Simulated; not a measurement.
# A breaking trace: apex to apex contact, between Al (111) faces with pyramids, part 4 of 8

Aim: conductance and force as the electrodes are drawn apart.

DFT PBE, plane waves, PAW; relaxation of a junction, electrodes held but for their tips (the session's first sound run).

So far, conductance of the junction (G₀): step 3 (transmission, displacement 0 Å) 0.969; step 5 (displacement 0.3 Å) 1.03.

### Step 6. Relaxing the junction, displacement 0.6 Å

This step: DFT PBE, plane waves, PAW; relaxation of a junction, electrodes held but for their tips.

The electrodes are moved to a displacement of 0.6 Å, starting from the last relaxed geometry, with the added length put in thirds behind each tip atom and into one gap between the tips; the free atoms then relax.

The cell differs from the one that the last finished run ended in (c 23.537 → 23.837 Å).

input.yaml

```yaml
crystal:
  lattice:
    - [8.570134188, 0.0, 0.0]
    - [4.285067094, 7.4219539206, 0.0]
    - [0.0, 0.0, 23.8369467319]
  atoms:
    - { symbol: Al, position: [0.722222222, 0.722222222, 0.0] }
    - { symbol: Al, position: [0.722222222, 0.055555556, 0.0] }
    - { symbol: Al, position: [0.722222222, 0.388888889, 0.0] }
    - { symbol: Al, position: [0.055555556, 0.722222222, 0.0] }
    - { symbol: Al, position: [0.055555556, 0.055555556, 0.0] }
    - { symbol: Al, position: [0.055555556, 0.388888889, 0.0] }
    - { symbol: Al, position: [0.388888889, 0.722222222, 0.0] }
    - { symbol: Al, position: [0.388888889, 0.055555556, 0.0] }
    - { symbol: Al, position: [0.388888889, 0.388888889, 0.0] }
    - { symbol: Al, position: [0.833333333, 0.833333333, 0.097852091] }
    - { symbol: Al, position: [0.833333333, 0.166666667, 0.097852091] }
    - { symbol: Al, position: [0.833333333, 0.5, 0.097852091] }
    - { symbol: Al, position: [0.166666667, 0.833333333, 0.097852091] }
    - { symbol: Al, position: [0.166666667, 0.166666667, 0.097852091] }
    - { symbol: Al, position: [0.166666667, 0.5, 0.097852091] }
    - { symbol: Al, position: [0.5, 0.833333333, 0.097852091] }
    - { symbol: Al, position: [0.5, 0.166666667, 0.097852091] }
    - { symbol: Al, position: [0.5, 0.5, 0.097852091] }
    - { symbol: Al, position: [0.944444444, 0.944444444, 0.195704182] }
    - { symbol: Al, position: [0.944444444, 0.277777778, 0.195704182] }
    - { symbol: Al, position: [0.944444444, 0.611111111, 0.195704182] }
    - { symbol: Al, position: [0.277777778, 0.944444444, 0.195704182] }
    - { symbol: Al, position: [0.277777778, 0.277777778, 0.195704182] }
    - { symbol: Al, position: [0.277777778, 0.611111111, 0.195704182] }
    - { symbol: Al, position: [0.611111111, 0.944444444, 0.195704182] }
    - { symbol: Al, position: [0.611111111, 0.277777778, 0.195704182] }
    - { symbol: Al, position: [0.611111111, 0.611111111, 0.195704182] }
    - { symbol: Al, position: [0.388225282, 0.388225282, 0.287255901] }
    - { symbol: Al, position: [0.723549435, 0.388225282, 0.287255901] }
    - { symbol: Al, position: [0.388225282, 0.723549435, 0.287255901] }
    - { symbol: Al, position: [0.5, 0.5, 0.380883142] }
    - { symbol: Al, position: [0.5, 0.5, 0.521264767] }
    - { symbol: Al, position: [0.611774718, 0.611774718, 0.614892008] }
    - { symbol: Al, position: [0.276450565, 0.611774718, 0.614892008] }
    - { symbol: Al, position: [0.611774718, 0.276450565, 0.614892008] }
    - { symbol: Al, position: [0.388888889, 0.388888889, 0.706443726] }
    - { symbol: Al, position: [0.388888889, 0.722222222, 0.706443726] }
    - { symbol: Al, position: [0.388888889, 0.055555556, 0.706443726] }
    - { symbol: Al, position: [0.722222222, 0.388888889, 0.706443726] }
    - { symbol: Al, position: [0.722222222, 0.722222222, 0.706443726] }
    - { symbol: Al, position: [0.722222222, 0.055555556, 0.706443726] }
    - { symbol: Al, position: [0.055555556, 0.388888889, 0.706443726] }
    - { symbol: Al, position: [0.055555556, 0.722222222, 0.706443726] }
    - { symbol: Al, position: [0.055555556, 0.055555556, 0.706443726] }
    - { symbol: Al, position: [0.5, 0.5, 0.804295818] }
    - { symbol: Al, position: [0.5, 0.833333333, 0.804295818] }
    - { symbol: Al, position: [0.5, 0.166666667, 0.804295818] }
    - { symbol: Al, position: [0.833333333, 0.5, 0.804295818] }
    - { symbol: Al, position: [0.833333333, 0.833333333, 0.804295818] }
    - { symbol: Al, position: [0.833333333, 0.166666667, 0.804295818] }
    - { symbol: Al, position: [0.166666667, 0.5, 0.804295818] }
    - { symbol: Al, position: [0.166666667, 0.833333333, 0.804295818] }
    - { symbol: Al, position: [0.166666667, 0.166666667, 0.804295818] }
    - { symbol: Al, position: [0.611111111, 0.611111111, 0.902147909] }
    - { symbol: Al, position: [0.611111111, 0.944444444, 0.902147909] }
    - { symbol: Al, position: [0.611111111, 0.277777778, 0.902147909] }
    - { symbol: Al, position: [0.944444444, 0.611111111, 0.902147909] }
    - { symbol: Al, position: [0.944444444, 0.944444444, 0.902147909] }
    - { symbol: Al, position: [0.944444444, 0.277777778, 0.902147909] }
    - { symbol: Al, position: [0.277777778, 0.611111111, 0.902147909] }
    - { symbol: Al, position: [0.277777778, 0.944444444, 0.902147909] }
    - { symbol: Al, position: [0.277777778, 0.277777778, 0.902147909] }
kpoints:
  mp_grid: { grid: [2, 2, 1] }
scf:
  occupations: { method: fermi_dirac, width: 0.1 }
hamiltonian:
  xc: pbe
relax:
  constraints:
    - { sites: [0, 1, 2, 3, 4, 5, 6, 7, 8, 9, 10, 11, 12, 13, 14, 15, 16, 17, 18, 19, 20, 21, 22, 23, 24, 25, 26, 35, 36, 37, 38, 39, 40, 41, 42, 43, 44, 45, 46, 47, 48, 49, 50, 51, 52, 53, 54, 55, 56, 57, 58, 59, 60, 61] }
  f_tol: 0.05
  max_steps: 45
```

Launch:

```
dft run input.yaml --threads 16 --pin off --max-ram 61440MiB --backend cuda --events-out ev --progress --plain --runs-dir out --max-vram 78GiB
```

Numbers of over 12 decimals in the logs are rounded to 6 here.

What it wrote:

```text
[...]
Crystal: 62 atoms, lattice volume = 1516.200 Å³
Basis set: ecut = 420 eV, 29629 PW (Γ), exchange–correlation on 120×120×320 points (8 copies of the dense FFT grid, shifted against one another)
Bands: 155, of which v1, the nominal top of the filled ones, is band 93 counted from 1 (92 counted from 0)
Symmetry: 12 space group operations
[...]
k-points: 2 of 4
[...]
- { symbol: Al, position: [0.388889, 0.055556, -1.4516126763881014e-10] }
    - { symbol: Al, position: [0.388889, 0.388889, -1.4516126763881014e-10] }
    - { symbol: Al, position: [0.833333, 0.833333, 0.097852] }
    - { symbol: Al, position: [0.833333, 0.166667, 0.097852] }
    - { symbol: Al, position: [0.833333, 0.500000, 0.097852] }
[...]
- { symbol: Al, position: [0.944444, 0.277778, 0.902148] }
    - { symbol: Al, position: [0.277777778, 0.611111, 0.902148] }
    - { symbol: Al, position: [0.277778, 0.944444, 0.902148] }
    - { symbol: Al, position: [0.277778, 0.277778, 0.902148] }
[key lines of the parts left out:]
SCF converged after 6 iterations
```

Wall time 1.6 s (1 × NVIDIA GB200 with 16 threads of Arm Neoverse V2, shared host); peak memory 1.2 GiB; 4.2 s of CPU time.

The steps of the relaxation:

```
step  energy less that of the first step (eV)  largest force component (eV/Å)
   1                                   0.0000                          0.4141
   2                                  -0.0420                          0.1359
   3                                  -0.0489                          0.0367
```

Forces are held to the 12 operations that the run works with; a distortion that breaks them can't arise in this run.

The atoms that moved most (Å):

```
atom      dx      dy      dz  length
Al31   0.000   0.000  -0.141   0.141
Al32   0.000   0.000   0.141   0.141
Al29   0.006  -0.004  -0.012   0.014
Al30   0.000   0.007  -0.012   0.014
Al28  -0.006  -0.004  -0.012   0.014
Al35   0.000  -0.007   0.012   0.014
Al34  -0.006   0.004   0.012   0.014
Al33   0.006   0.004   0.012   0.014
```

The largest force component on a free atom ends at 0.037 eV/Å, under the limit of 0.05. The apex atoms end 3.63 Å apart.

### Step 7. Transmission, displacement 0.6 Å

This step: DFT PBE, plane waves, PAW; transmission of a junction between electrodes.

The transmission is computed for this geometry in the same way.

input.yaml

```yaml
crystal:
  lattice:
    - [8.570134188, 0.0, 0.0]
    - [4.285067094, 7.4219539206, 0.0]
    - [0.0, 0.0, 23.8369467319]
  atoms:
    - { symbol: Al, position: [0.722222222, 0.722222222, -1.0e-10] }
    - { symbol: Al, position: [0.722222222, 0.055555556, -1.0e-10] }
    - { symbol: Al, position: [0.722222222, 0.388888889, -1.0e-10] }
    - { symbol: Al, position: [0.055555556, 0.722222222, -1.0e-10] }
    - { symbol: Al, position: [0.0555555557, 0.0555555557, -1.0e-10] }
    - { symbol: Al, position: [0.0555555557, 0.3888888887, -1.0e-10] }
    - { symbol: Al, position: [0.388888889, 0.722222222, -1.0e-10] }
    - { symbol: Al, position: [0.3888888887, 0.0555555557, -1.0e-10] }
    - { symbol: Al, position: [0.388888889, 0.388888889, -1.0e-10] }
    - { symbol: Al, position: [0.8333333333, 0.8333333333, 0.0978520909] }
    - { symbol: Al, position: [0.833333333, 0.166666667, 0.0978520909] }
    - { symbol: Al, position: [0.833333333, 0.5, 0.0978520909] }
    - { symbol: Al, position: [0.166666667, 0.833333333, 0.0978520909] }
    - { symbol: Al, position: [0.1666666667, 0.1666666667, 0.0978520909] }
    - { symbol: Al, position: [0.166666667, 0.5, 0.0978520909] }
    - { symbol: Al, position: [0.5, 0.833333333, 0.0978520909] }
    - { symbol: Al, position: [0.5, 0.166666667, 0.0978520909] }
    - { symbol: Al, position: [0.5, 0.5, 0.0978520909] }
    - { symbol: Al, position: [0.9444444443, 0.9444444443, 0.1957041824] }
    - { symbol: Al, position: [0.944444444, 0.277777778, 0.1957041824] }
    - { symbol: Al, position: [0.9444444443, 0.6111111113, 0.1957041824] }
    - { symbol: Al, position: [0.277777778, 0.944444444, 0.1957041824] }
    - { symbol: Al, position: [0.277777778, 0.277777778, 0.1957041824] }
    - { symbol: Al, position: [0.277777778, 0.611111111, 0.1957041824] }
    - { symbol: Al, position: [0.6111111113, 0.9444444443, 0.1957041824] }
    - { symbol: Al, position: [0.611111111, 0.277777778, 0.1957041824] }
    - { symbol: Al, position: [0.611111111, 0.611111111, 0.1957041824] }
    - { symbol: Al, position: [0.3877434784, 0.3877434784, 0.2867430407] }
    - { symbol: Al, position: [0.7245130432, 0.3877434784, 0.2867430407] }
    - { symbol: Al, position: [0.3877434784, 0.7245130432, 0.2867430407] }
    - { symbol: Al, position: [0.5, 0.5, 0.374966141] }
    - { symbol: Al, position: [0.5, 0.5, 0.5271817677] }
    - { symbol: Al, position: [0.6122565216, 0.6122565216, 0.6154048681] }
    - { symbol: Al, position: [0.2754869568, 0.6122565216, 0.6154048681] }
    - { symbol: Al, position: [0.6122565216, 0.2754869568, 0.6154048681] }
    - { symbol: Al, position: [0.388888889, 0.388888889, 0.7064437264] }
    - { symbol: Al, position: [0.388888889, 0.722222222, 0.7064437264] }
    - { symbol: Al, position: [0.3888888887, 0.0555555557, 0.7064437264] }
    - { symbol: Al, position: [0.722222222, 0.388888889, 0.7064437264] }
    - { symbol: Al, position: [0.722222222, 0.722222222, 0.7064437264] }
    - { symbol: Al, position: [0.722222222, 0.055555556, 0.7064437264] }
    - { symbol: Al, position: [0.0555555557, 0.3888888887, 0.7064437264] }
    - { symbol: Al, position: [0.055555556, 0.722222222, 0.7064437264] }
    - { symbol: Al, position: [0.0555555557, 0.0555555557, 0.7064437264] }
    - { symbol: Al, position: [0.5, 0.5, 0.8042958179] }
    - { symbol: Al, position: [0.5, 0.833333333, 0.8042958179] }
    - { symbol: Al, position: [0.5, 0.166666667, 0.8042958179] }
    - { symbol: Al, position: [0.833333333, 0.5, 0.8042958179] }
    - { symbol: Al, position: [0.8333333333, 0.8333333333, 0.8042958179] }
    - { symbol: Al, position: [0.833333333, 0.166666667, 0.8042958179] }
    - { symbol: Al, position: [0.166666667, 0.5, 0.8042958179] }
    - { symbol: Al, position: [0.166666667, 0.833333333, 0.8042958179] }
    - { symbol: Al, position: [0.1666666667, 0.1666666667, 0.8042958179] }
    - { symbol: Al, position: [0.611111111, 0.611111111, 0.9021479089] }
    - { symbol: Al, position: [0.6111111113, 0.9444444443, 0.9021479089] }
    - { symbol: Al, position: [0.611111111, 0.277777778, 0.9021479089] }
    - { symbol: Al, position: [0.9444444443, 0.6111111113, 0.9021479089] }
    - { symbol: Al, position: [0.9444444443, 0.9444444443, 0.9021479089] }
    - { symbol: Al, position: [0.944444444, 0.277777778, 0.9021479089] }
    - { symbol: Al, position: [0.277777778, 0.611111111, 0.9021479089] }
    - { symbol: Al, position: [0.277777778, 0.944444444, 0.9021479089] }
    - { symbol: Al, position: [0.277777778, 0.277777778, 0.9021479089] }
kpoints:
  mp_grid: { grid: [4, 4, 1] }
scf:
  occupations: { method: fermi_dirac, width: 0.1 }
hamiltonian:
  xc: pbe
output:
  transmission:
    leads: [[53, 0]]
    e_range: [-0.42, 0.42]
    de: 0.035
    kmesh: [4, 4]
  write_potential: true
  write_density: true
  volumetric_format: npy
```

What it wrote:

```text
[...]
Crystal: 62 atoms, lattice volume = 1516.200 Å³
Basis set: ecut = 420 eV, 29629 PW (Γ)
Bands: 155, of which v1, the nominal top of the filled ones, is band 93 counted from 1 (92 counted from 0)
Symmetry: 12 space group operations
[...]
k-points: 4 of 16
[...]
SCF converged after 7 iterations
[...]
--- Transmission ---
  basis      : 559 plane waves across, 30 finite elements along
  points     : 4, standing for a mesh of 4 x 4
  on the GPU : 4 of these points
[...]
filled         : 16.3 meV over the level at which it is neutral
    channels       : 1.206250e1 a spin
[...]
junction   : crystal 0 to crystal 0, -0.47 to 21.04 Å
    transmission   : 9.869246e-1 a spin
[...]
resistance     : 7.6097e-3 Ω µm² beyond half of each lead's own
```

Elapsed: 38 s, on 1 × NVIDIA GB200 with 16 threads; peak memory 4.8 GiB.

The transmission, one spin by energy, zero at the Fermi level:

```
energy (eV)  transmission, one spin
     -0.420                    1.01
     -0.385                    1.01
     -0.350                    1.01
     -0.315                    1.01
     -0.245                    1.01
     -0.210                    1.01
     -0.175                    1.01
     -0.140                    1.01
     -0.105                    1.04
     -0.070                       1
     -0.035                   0.987
      0.000                   0.987
      0.035                   0.989
      0.070                   0.986
      0.105                   0.979
      0.140                   0.971
      0.175                   0.964
      0.210                   0.970
      0.245                   0.971
      0.315                   0.982
      0.350                   0.975
      0.385                   0.962
      0.420                   0.952
```

The conductance is 0.990 G₀. The conductance is 0.96 times that of the last run that gave one. The lead's Hamiltonian steps by 39.2 meV, which the program calls too much for a lead. The largest term of the program's error estimate is 5 %, from the steps of its leads' Hamiltonians or their offsets.

### Step 8. Relaxation of the scattering region, displacement 0.9 Å

This step: DFT PBE, plane waves, PAW; relaxation of a junction, electrodes held but for their tips.

The electrodes are moved to a displacement of 0.9 Å, starting from the last relaxed geometry, with the added length put in thirds behind each tip atom and into one gap between the tips; the free atoms then relax.

The cell differs from the one that the last finished run ended in (c 23.837 → 24.137 Å).

input.yaml

```yaml
crystal:
  lattice:
    - [8.570134188, 0.0, 0.0]
    - [4.285067094, 7.4219539206, 0.0]
    - [0.0, 0.0, 24.1369467319]
  atoms:
    - { symbol: Al, position: [0.722222222, 0.722222222, 0.0] }
    - { symbol: Al, position: [0.722222222, 0.055555556, 0.0] }
    - { symbol: Al, position: [0.722222222, 0.388888889, 0.0] }
    - { symbol: Al, position: [0.055555556, 0.722222222, 0.0] }
    - { symbol: Al, position: [0.055555556, 0.055555556, 0.0] }
    - { symbol: Al, position: [0.055555556, 0.388888889, 0.0] }
    - { symbol: Al, position: [0.388888889, 0.722222222, 0.0] }
    - { symbol: Al, position: [0.388888889, 0.055555556, 0.0] }
    - { symbol: Al, position: [0.388888889, 0.388888889, 0.0] }
    - { symbol: Al, position: [0.833333333, 0.833333333, 0.09663588] }
    - { symbol: Al, position: [0.833333333, 0.166666667, 0.09663588] }
    - { symbol: Al, position: [0.833333333, 0.5, 0.09663588] }
    - { symbol: Al, position: [0.166666667, 0.833333333, 0.09663588] }
    - { symbol: Al, position: [0.166666667, 0.166666667, 0.09663588] }
    - { symbol: Al, position: [0.166666667, 0.5, 0.09663588] }
    - { symbol: Al, position: [0.5, 0.833333333, 0.09663588] }
    - { symbol: Al, position: [0.5, 0.166666667, 0.09663588] }
    - { symbol: Al, position: [0.5, 0.5, 0.09663588] }
    - { symbol: Al, position: [0.944444444, 0.944444444, 0.19327176] }
    - { symbol: Al, position: [0.944444444, 0.277777778, 0.19327176] }
    - { symbol: Al, position: [0.944444444, 0.611111111, 0.19327176] }
    - { symbol: Al, position: [0.277777778, 0.944444444, 0.19327176] }
    - { symbol: Al, position: [0.277777778, 0.277777778, 0.19327176] }
    - { symbol: Al, position: [0.277777778, 0.611111111, 0.19327176] }
    - { symbol: Al, position: [0.611111111, 0.944444444, 0.19327176] }
    - { symbol: Al, position: [0.611111111, 0.277777778, 0.19327176] }
    - { symbol: Al, position: [0.611111111, 0.611111111, 0.19327176] }
    - { symbol: Al, position: [0.387743478, 0.387743478, 0.283179089] }
    - { symbol: Al, position: [0.724513043, 0.387743478, 0.283179089] }
    - { symbol: Al, position: [0.387743478, 0.724513043, 0.283179089] }
    - { symbol: Al, position: [0.5, 0.5, 0.374448684] }
    - { symbol: Al, position: [0.5, 0.5, 0.528915436] }
    - { symbol: Al, position: [0.612256522, 0.612256522, 0.620185031] }
    - { symbol: Al, position: [0.275486957, 0.612256522, 0.620185031] }
    - { symbol: Al, position: [0.612256522, 0.275486957, 0.620185031] }
    - { symbol: Al, position: [0.388888889, 0.388888889, 0.71009236] }
    - { symbol: Al, position: [0.388888889, 0.722222222, 0.71009236] }
    - { symbol: Al, position: [0.388888889, 0.055555556, 0.71009236] }
    - { symbol: Al, position: [0.722222222, 0.388888889, 0.71009236] }
    - { symbol: Al, position: [0.722222222, 0.722222222, 0.71009236] }
    - { symbol: Al, position: [0.722222222, 0.055555556, 0.71009236] }
    - { symbol: Al, position: [0.055555556, 0.388888889, 0.71009236] }
    - { symbol: Al, position: [0.055555556, 0.722222222, 0.71009236] }
    - { symbol: Al, position: [0.055555556, 0.055555556, 0.71009236] }
    - { symbol: Al, position: [0.5, 0.5, 0.80672824] }
    - { symbol: Al, position: [0.5, 0.833333333, 0.80672824] }
    - { symbol: Al, position: [0.5, 0.166666667, 0.80672824] }
    - { symbol: Al, position: [0.833333333, 0.5, 0.80672824] }
    - { symbol: Al, position: [0.833333333, 0.833333333, 0.80672824] }
    - { symbol: Al, position: [0.833333333, 0.166666667, 0.80672824] }
    - { symbol: Al, position: [0.166666667, 0.5, 0.80672824] }
    - { symbol: Al, position: [0.166666667, 0.833333333, 0.80672824] }
    - { symbol: Al, position: [0.166666667, 0.166666667, 0.80672824] }
    - { symbol: Al, position: [0.611111111, 0.611111111, 0.90336412] }
    - { symbol: Al, position: [0.611111111, 0.944444444, 0.90336412] }
    - { symbol: Al, position: [0.611111111, 0.277777778, 0.90336412] }
    - { symbol: Al, position: [0.944444444, 0.611111111, 0.90336412] }
    - { symbol: Al, position: [0.944444444, 0.944444444, 0.90336412] }
    - { symbol: Al, position: [0.944444444, 0.277777778, 0.90336412] }
    - { symbol: Al, position: [0.277777778, 0.611111111, 0.90336412] }
    - { symbol: Al, position: [0.277777778, 0.944444444, 0.90336412] }
    - { symbol: Al, position: [0.277777778, 0.277777778, 0.90336412] }
kpoints:
  mp_grid: { grid: [2, 2, 1] }
scf:
  occupations: { method: fermi_dirac, width: 0.1 }
hamiltonian:
  xc: pbe
relax:
  constraints:
    - { sites: [0, 1, 2, 3, 4, 5, 6, 7, 8, 9, 10, 11, 12, 13, 14, 15, 16, 17, 18, 19, 20, 21, 22, 23, 24, 25, 26, 35, 36, 37, 38, 39, 40, 41, 42, 43, 44, 45, 46, 47, 48, 49, 50, 51, 52, 53, 54, 55, 56, 57, 58, 59, 60, 61] }
  f_tol: 0.05
  max_steps: 45
```

What it wrote:

```text
[...]
Crystal: 62 atoms, lattice volume = 1535.282 Å³
Basis set: ecut = 420 eV, 30015 PW (Γ), exchange–correlation on 120×120×324 points (8 copies of the dense FFT grid, shifted against one another)
Bands: 155, of which v1, the nominal top of the filled ones, is band 93 counted from 1 (92 counted from 0)
Symmetry: 12 space group operations
[...]
k-points: 2 of 4
[...]
- { symbol: Al, position: [0.055556, 0.722222, 0.0] }
    - { symbol: Al, position: [0.055556, 0.055556, 0.0] }
    - { symbol: Al, position: [0.055556, 0.388889, 0.0] }
    - { symbol: Al, position: [0.388889, 0.722222, 0.0] }
    - { symbol: Al, position: [0.388889, 0.055556, 0.0] }
    - { symbol: Al, position: [0.388889, 0.388889, 0.0] }
[...]
- { symbol: Al, position: [0.944444, 0.277778, 0.90336412] }
    - { symbol: Al, position: [0.277778, 0.611111, 0.90336412] }
    - { symbol: Al, position: [0.277778, 0.944444, 0.90336412] }
    - { symbol: Al, position: [0.277777778, 0.277778, 0.90336412] }
[key lines of the parts left out:]
SCF converged after 6 iterations
```

Elapsed: 1.7 s, on 1 × NVIDIA GB200 with 16 threads; peak memory 1.3 GiB.

Step by step:

```
step  energy less that of the first step (eV)  largest force component (eV/Å)
   1                                   0.0000                          0.3985
   2                                  -0.0426                          0.1193
   3                                  -0.0471                          0.0333
```

The run keeps the 12 symmetry operations that it works with, so distortions that break them were not tested.

The atoms that moved most (Å):

```
atom      dx      dy      dz  length
Al31   0.000   0.000  -0.134   0.134
Al32   0.000   0.000   0.134   0.134
Al34  -0.004   0.003   0.010   0.011
Al35   0.000  -0.005   0.010   0.011
Al30   0.000   0.005  -0.010   0.011
Al29   0.004  -0.003  -0.010   0.011
Al33   0.004   0.003   0.010   0.011
Al28  -0.004  -0.003  -0.010   0.011
```

The largest force component on a free atom ends at 0.033 eV/Å, under the limit of 0.05. The apex atoms end 4.00 Å apart.

(Part 4 of 8 ends here.)

[Logs are printed without paths, hosts, clocks, repeated set-up lines and the standing remarks that a program may print on its own settings, such as how far it seeks lower states.]

[Hosts, paths, dates, database ids (printed as entryN), source tags and the programs' standing remarks are cut or masked in the printed files.]
